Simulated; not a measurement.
# Anchor groups on oligofuran 1 between Au (111), adatom

How much does the anchor group change the conductance?

Set-up. Plane waves with PAW datasets, PBE, no spin-orbit coupling. The bridge and the tips are relaxed, the rest of the electrodes held; T(E) comes from matching to semi-infinite leads, and G is the program's own average at 300 K. Faces are 3×3 cells of 74 metal atoms in all. The error column is the largest term of the program's estimate.

What came out:

| ends | G (G₀) | error term of G (%) |
| --- | --- | --- |
| methyl sulfide ends | 0.073 | 66 |
| direct metal-carbon ends | 0.34 | 54 |
| thiolate ends | 0.86 | 20 |

**Answer.** The conductance runs from 0.073 G₀ (methyl sulfide ends) to 0.86 G₀ (thiolate ends), a factor of 12.

Caveats: One built geometry a row, whose anchor torsions and contact lengths can move G severalfold; rows with an error term over 50 % are rough, and junctions over 400 %, saturated chains with a gauche kink, phenylene ethynylenes twisted by over 30°, acetylide ends, chain electrodes and runs without the program's own G are left out. Semilocal functionals put frontier levels too near the Fermi level, so values are too high as a rule, most of all where a resonance reaches the Fermi level. No row is spin-polarised. Runs on some systems are kept out of this data set and are not in the table, so it may lack members of the series.

Wall times in the study that this comes from, which may hold more runs than are used here (SCF, transmission and DOS, PBE, k-mesh 4×4×1, cutoff 420 eV), all on 1 × NVIDIA GB200 (shared by up to 2 runs) with 16 threads of Arm Neoverse V2, shared host:

| formula | atoms | wall time |
| --- | --- | --- |
| H8Au74C6S2O | 91 | 3.2 min |
| H2Au74C4O | 81 | 3.6 min |
| H2Au74C4S2O | 83 | 2.7 min |
